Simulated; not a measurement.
# B on W(110): change of the work function, part 4 of 4

Aim: the work function of W(110) at several coverages of B (hollow site), and the dipole that each adsorbate carries.

Plane-wave DFT, PBE, built-in PAW.

So far, work function, upper face (eV): step 2 (the clean slab) 4.84; step 3 (37 atoms, coverage 0.111 ML, cell 3x3) 5.03; step 4 (17 atoms, coverage 0.25 ML, cell 2x2) 5.32.

## Step 5: Adsorbate added, k-mesh 6×6×1, coverage 0.5 ML

System of this step: BW8 (B/W(110)). The cell holds 18 atoms: 16 W and 2 B. Cell: a = 5.473 Å, b = 5.473 Å, c = 26.727 Å, α = 90.0°, β = 90.0°, γ = 70.5°. Vacuum lies along c.

Another coverage, to see how the dipoles act on each other as their distance changes.

File input.yaml:

```yaml
crystal:
  lattice:
    - [4.468914857, -3.16, 0.0]
    - [4.468914857, 3.16, 0.0]
    - [0.0, 0.0, 26.7266380145]
  atoms:
    - { symbol: W, position: [0.0, 0.0, 0.3367426908] }
    - { symbol: W, position: [0.25, 0.25, 0.4203468249] }
    - { symbol: W, position: [0.0, 0.0, 0.5053681906] }
    - { symbol: W, position: [0.25, 0.25, 0.5873900628] }
    - { symbol: W, position: [0.0, 0.5, 0.3367426908] }
    - { symbol: W, position: [0.25, 0.75, 0.4203468249] }
    - { symbol: W, position: [0.0, 0.5, 0.5053681906] }
    - { symbol: W, position: [0.25, 0.75, 0.5873900628] }
    - { symbol: W, position: [0.5, 0.0, 0.3367426908] }
    - { symbol: W, position: [0.75, 0.25, 0.4203468249] }
    - { symbol: W, position: [0.5, 0.0, 0.5053681906] }
    - { symbol: W, position: [0.75, 0.25, 0.5873900628] }
    - { symbol: W, position: [0.5, 0.5, 0.3367426908] }
    - { symbol: W, position: [0.75, 0.75, 0.4203468249] }
    - { symbol: W, position: [0.5, 0.5, 0.5053681906] }
    - { symbol: W, position: [0.75, 0.75, 0.5873900628] }
    - { symbol: B, position: [0.42, 0.42, 0.6632573092] }
    - { symbol: B, position: [0.92, 0.42, 0.6632573092] }
kpoints:
  mp_grid: { grid: [6, 6, 1] }
hamiltonian:
  xc: pbe
scf:
  occupations: { method: fermi_dirac, width: 0.1 }
  convergence: { dr2_threshold: 1.0e-08 }
efield:
  axis: 3
  dipole_correction: true
  ramp_position: 0.97
  ramp_width: 0.06
relax:
  f_tol: 0.02
  max_steps: 60
  constraints: [{ sites: [0, 1, 4, 5, 8, 9, 12, 13] }]
output:
  dos: { projected: true, e_range: [-8, 4] }
  write_potential: true
  write_density: true
  volumetric_format: npy
  elf: true
```

The run is started by

```bash
$ dft run input.yaml --threads 4 --pin off --max-ram 16384MiB --backend cpu --events-out ev --progress --plain --runs-dir out
```

Numbers of over 12 decimals in the logs are rounded to 6 here.

The log of the run:

```text
[...]
Crystal: 18 atoms, lattice volume = 754.855 Å³
Basis set: ecut = 420 eV, 14765 PW (Γ), exchange–correlation on 80×80×360 points (8 copies of the dense FFT grid, shifted against one another)
Bands: 138, of which v1, the nominal top of the filled ones, is band 115 counted from 1 (114 counted from 0)
Symmetry: 2 space group operations
[...]
- { symbol: W, position: [0.232223, 0.756055, 0.589567] }
[...]
- { symbol: W, position: [0.5, 0.5, 0.336743] }
    - { symbol: W, position: [0.75, 0.75, 0.4203468249] }
    - { symbol: W, position: [0.500055, 0.500020, 0.505449] }
    - { symbol: W, position: [0.732223, 0.756055, 0.589567] }
    - { symbol: B, position: [0.500114, 0.499957, 0.638357] }
    - { symbol: B, position: [1.000114, 0.499957, 0.638357] }
[key lines of the parts left out:]
SCF converged after 6 iterations
Free energy (F): -166457.199472 eV
Fermi energy:    4.512109 eV
Dipole field:    D = -0.018632 V/Å  (p = -0.077724 e·Å, saw-weighted, corrected)
Work function:   Φ+ = 5.3597 eV   Φ− = 4.8617 eV
```

Run time: 11 min. Hardware: 4 threads of Arm Neoverse V1, shared host; peak memory 3.3 GiB.

Step by step:

| step | energy less that of the first step (eV) | largest force component (eV/Å) |
| --- | --- | --- |
| 1 | 0.0000 | 2.8023 |
| 2 | -1.5617 | 2.3333 |
| 3 | -2.4776 | 1.1579 |
| 4 | -3.0480 | 0.8467 |
| 5 | -3.3805 | 0.5555 |
| 6 | -3.5383 | 0.2193 |
| 7 | -3.5669 | 0.0296 |
| 8 | -3.5671 | 0.0133 |

The run keeps the 2 symmetry operations that it works with, so distortions that break them were not tested.

The atoms that moved most (Å):

| atom | dx | dy | dz | length |
| --- | --- | --- | --- | --- |
| B17 | 0.715 | 0.000 | -0.665 | 0.977 |
| B18 | 0.715 | 0.000 | -0.665 | 0.977 |
| W12 | 0.053 | -0.076 | 0.058 | 0.110 |
| W4 | 0.053 | -0.076 | 0.058 | 0.110 |
| W8 | -0.052 | 0.075 | 0.058 | 0.109 |
| W16 | -0.052 | 0.075 | 0.058 | 0.109 |
| W11 | 0.000 | 0.000 | -0.031 | 0.031 |
| W3 | 0.000 | 0.000 | -0.031 | 0.031 |

The relaxed structure:

```xyz
18
Lattice="4.4689 -3.1600 0.0000 4.4689 3.1600 0.0000 0.0000 0.0000 26.7266" Properties=species:S:1:pos:R:3
W     0.0000    0.0000    9.0000
W     2.2345    0.0000   11.2345
W     0.0005   -0.0002   13.4762
W     2.2876   -0.0762   15.7572
W     2.2345    1.5800    9.0000
W     4.4689    1.5800   11.2345
W     2.2348    1.5799   13.5089
W     4.4165    1.6553   15.7572
W     2.2345   -1.5800    9.0000
W     4.4689   -1.5800   11.2345
W     2.2349   -1.5802   13.4762
W     4.5220   -1.6562   15.7572
W     4.4689    0.0000    9.0000
W     6.7034    0.0000   11.2345
W     4.4693   -0.0001   13.5089
W     6.6510    0.0753   15.7572
B     4.4692   -0.0005   17.0611
B     6.7037   -1.5805   17.0611
```

The density of states has structure finer than the step of the table below, so its rows give means over 0.25 eV, whole bins alone (the curve runs from -8 to 1.71 eV). Peaks (eV: height): -3.340: 25.9, -3.040: 33.6, -2.830: 30.6, -2.710: 27.5, -2.530: 24.1, -1.890: 27.6, -1.470: 37.5.

Density of states against energy, zero at the Fermi level; means over each step:

| energy (eV) | density of states (states/eV a cell) |
| --- | --- |
| -7.75 | 2.14 |
| -7.50 | 2.22 |
| -7.25 | 2.70 |
| -7.00 | 3.99 |
| -6.75 | 4.19 |
| -6.50 | 3.60 |
| -6.25 | 2.90 |
| -6.00 | 5.76 |
| -5.75 | 9.86 |
| -5.50 | 8.73 |
| -5.25 | 11.8 |
| -5.00 | 12.6 |
| -4.75 | 13.7 |
| -4.50 | 18.0 |
| -4.25 | 14.1 |
| -4.00 | 12.9 |
| -3.75 | 9.24 |
| -3.50 | 10.1 |
| -3.25 | 23.6 |
| -3.00 | 25.1 |
| -2.75 | 24.1 |
| -2.50 | 20.5 |
| -2.25 | 18.5 |
| -2.00 | 23.5 |
| -1.75 | 21.4 |
| -1.50 | 22.8 |
| -1.25 | 15.2 |
| -1.00 | 14.4 |
| -0.75 | 12.3 |
| -0.50 | 11.9 |
| -0.25 | 10.1 |
| 0.00 | 10.0 |
| 0.25 | 11.4 |
| 0.50 | 11.6 |
| 0.75 | 14.6 |
| 1.00 | 15.5 |
| 1.25 | 17.7 |
| 1.50 | 19.5 |

The relaxation took 8 steps and lowered the energy by 3.6 eV; the largest force on the free atoms ends at 0.013 eV/Å.

The covered face has 5.36 eV, +0.51 eV against the clean one; the bare back face has moved by -0.04 eV, a measure of how thin the slab is.

## Step 6: The covered slab, k-mesh 12×12×1, coverage 1 ML

System of this step: BW4 (B/W(110)). The cell holds 5 atoms: 4 W and 1 B. Cell: a = 2.737 Å, b = 2.737 Å, c = 26.727 Å, α = 90.0°, β = 90.0°, γ = 70.5°. Vacuum lies along c.

Another coverage, to see how the dipoles act on each other as their distance changes.

input.yaml, the sections that differ from step 5:

```yaml
crystal:
  lattice:
    - [2.2344574285, -1.58, 0.0]
    - [2.2344574285, 1.58, 0.0]
    - [0.0, 0.0, 26.7266380145]
  atoms:
    - { symbol: W, position: [0.0, 0.0, 0.3367426908] }
    - { symbol: W, position: [0.5, 0.5, 0.4203468249] }
    - { symbol: W, position: [0.0, 0.0, 0.5053681906] }
    - { symbol: W, position: [0.5, 0.5, 0.5873900628] }
    - { symbol: B, position: [0.84, 0.84, 0.6632573092] }
kpoints:
  mp_grid: { grid: [12, 12, 1] }
relax:
  f_tol: 0.02
  max_steps: 60
  constraints: [{ sites: [0, 1] }]
output:
  write_potential: true
  write_density: true
  volumetric_format: npy
# hamiltonian, scf, efield: as in step 5
```

The log of the run:

```text
[...]
Crystal: 5 atoms, lattice volume = 188.714 Å³
Basis set: ecut = 420 eV, 3767 PW (Γ), exchange–correlation on 40×40×360 points (8 copies of the dense FFT grid, shifted against one another)
Bands: 36, of which v1, the nominal top of the filled ones, is band 30 counted from 1 (29 counted from 0)
Symmetry: 2 space group operations
[...]
F+E_penalty+E_count = -41691.36270931 eV   max|allowed force component| = 2.378e-3 eV/Å
  atoms:
    - { symbol: W, position: [0.0, 0.0, 0.336743] }
    - { symbol: W, position: [0.5, 0.5, 0.4203468249] }
    - { symbol: W, position: [-3.2646666963677096e-5, -3.26466669636762e-5, 0.504892] }
    - { symbol: W, position: [0.499992, 0.499992, 0.590477] }
    - { symbol: B, position: [1.000025, 1.000025, 0.642770] }
[key lines of the parts left out:]
SCF converged after 8 iterations
Free energy (F): -41691.362709 eV
Fermi energy:    5.040234 eV
Dipole field:    D = 0.006112 V/Å  (p = 0.006374 e·Å, saw-weighted, corrected)
Work function:   Φ+ = 4.7238 eV   Φ− = 4.8872 eV
```

The job ended after 83 s (4 threads; peak memory 0.59 GiB; 5.3 min of CPU time).

Relaxation path:

| step | energy less that of the first step (eV) | largest force component (eV/Å) |
| --- | --- | --- |
| 1 | 0.0000 | 2.3973 |
| 2 | -0.5603 | 1.0319 |
| 3 | -0.6971 | 0.3950 |
| 4 | -0.7719 | 0.4164 |
| 5 | -0.7638 | 0.7805 |
| 6 | -0.8101 | 0.3419 |
| 7 | -0.8465 | 0.2768 |
| 8 | -0.8808 | 0.1509 |
| 9 | -0.9034 | 0.0423 |
| 10 | -0.9047 | 0.0673 |
| 11 | -0.9056 | 0.0024 |

Relaxation step 5 was tried and not accepted.

Forces are held to the 2 operations that the run works with; a distortion that breaks them can't arise in this run.

The atoms that moved most (Å):

| atom | dx | dy | dz | length |
| --- | --- | --- | --- | --- |
| B5 | 0.715 | 0.000 | -0.548 | 0.901 |
| W4 | 0.000 | 0.000 | 0.082 | 0.082 |
| W3 | 0.000 | 0.000 | -0.013 | 0.013 |

Final coordinates:

```xyz
5
Lattice="2.2345 -1.5800 0.0000 2.2345 1.5800 0.0000 0.0000 0.0000 26.7266" Properties=species:S:1:pos:R:3
W     0.0000    0.0000    9.0000
W     2.2345    0.0000   11.2345
W    -0.0001    0.0000   13.4941
W     2.2344    0.0000   15.7815
B     4.4690    0.0000   17.1791
```

Running mean over 2.234 Å of the planar mean; the ramp of the sawtooth is left out. The electron's electrostatic potential energy less the Fermi level by z:

| z (Å) | electron's electrostatic potential energy less the Fermi level (eV) |
| --- | --- |
| 3.5 | 4.89 |
| 4.0 | 4.89 |
| 4.5 | 4.88 |
| 5.0 | 4.87 |
| 5.5 | 4.84 |
| 6.0 | 4.74 |
| 6.5 | 4.40 |
| 7.0 | 3.27 |
| 7.5 | -0.147 |
| 8.0 | -5.76 |
| 8.5 | -10.5 |
| 9.0 | -12.2 |
| 9.5 | -12.5 |
| 10.0 | -12.6 |
| 10.5 | -12.7 |
| 11.0 | -12.7 |
| 11.5 | -12.7 |
| 12.0 | -12.5 |
| 12.5 | -12.4 |
| 13.0 | -12.5 |
| 13.5 | -12.6 |
| 14.0 | -12.5 |
| 14.5 | -12.2 |
| 15.0 | -12.4 |
| 15.5 | -13.0 |
| 16.0 | -14.3 |
| 16.5 | -13.5 |
| 17.0 | -8.76 |
| 17.5 | -3.84 |
| 18.0 | -0.681 |
| 18.5 | 2.36 |
| 19.0 | 4.12 |
| 19.5 | 4.58 |
| 20.0 | 4.69 |
| 20.5 | 4.72 |
| 21.0 | 4.72 |
| 21.5 | 4.72 |
| 22.0 | 4.72 |
| 22.5 | 4.72 |
| 23.0 | 4.72 |
| 23.5 | 4.72 |

The relaxation took 11 steps and lowered the energy by 0.91 eV; the largest force on the free atoms ends at 0.0024 eV/Å.

The covered face has 4.72 eV, -0.12 eV against the clean one; the bare back face has moved by -0.01 eV, a measure of how thin the slab is.

## Step 7: Work function against coverage

This step: plane-wave DFT, PBE, built-in PAW; work function against coverage.

The runs are now put side by side.

Numbers from this step:

```yaml
work_function_of_the_clean_face: 4.845 eV
largest_change_of_the_work_function: 0.5150 eV
```

The work function of the covered face by coverage:

| coverage (adsorbates/nm²) | work function of the covered face (eV) |
| --- | --- |
| 0.00 | 4.84 |
| 1.57 | 5.03 |
| 3.54 | 5.32 |
| 7.08 | 5.36 |
| 14.16 | 4.72 |

The dipole per adsorbate comes from the change of the cell's dipole. Coverage, by row:

| coverage (1/nm²) | coverage (ML) | work function (eV) | change (eV) | dipole per adsorbate, positive end outwards (debye) | mean height of the added atoms over the highest substrate atom (Å) |
| --- | --- | --- | --- | --- | --- |
| 1.573 | 0.1111 | 5.026 | 0.1812 | -0.316 | 1.158 |
| 3.541 | 0.25 | 5.324 | 0.4794 | -0.382 | 1.166 |
| 7.081 | 0.5 | 5.36 | 0.515 | -0.207 | 1.304 |
| 14.16 | 1 | 4.724 | -0.1208 | 0.02 | 1.398 |

## Step 8: Outcome

```yaml
work_function_of_the_clean_face: 4.84 eV
work_function_at_0p11_ml: 5.03 eV
work_function_at_0p25_ml: 5.32 eV
work_function_at_0p5_ml: 5.36 eV
work_function_at_1_ml: 4.72 eV
dipole_per_adsorbate_at_0p11_ml_positive_end_outwards: -0.32 D
```

**Reading.** B raises the work function of W(110) at the lowest coverage, by 0.18 eV: the adsorbate layer has its negative end outwards. The slab has 4 layers, at the tabulated experimental lattice constant, one starting site was run, and quantum-size effects of a slab this thin can reach one or two tenths of an eV.

[Logs are printed without paths, hosts, clocks, repeated set-up lines and the standing remarks that a program may print on its own settings, such as how far it seeks lower states.]

[Hosts, paths, dates, database ids (printed as entryN), source tags and the programs' standing remarks are cut or masked in the printed files.]

[Maps of the electrostatic potential energy from the program leave out the sawtooth potential of an applied field or a dipole correction, so their vacuum need not be flat; planar profiles and work functions include it.]

[The density of states shown here was stored with 400 of the rows of the run's finer table, so its peaks can read low, often by over a quarter, or be missed, and its means over a window can be off by a tenth or more.]
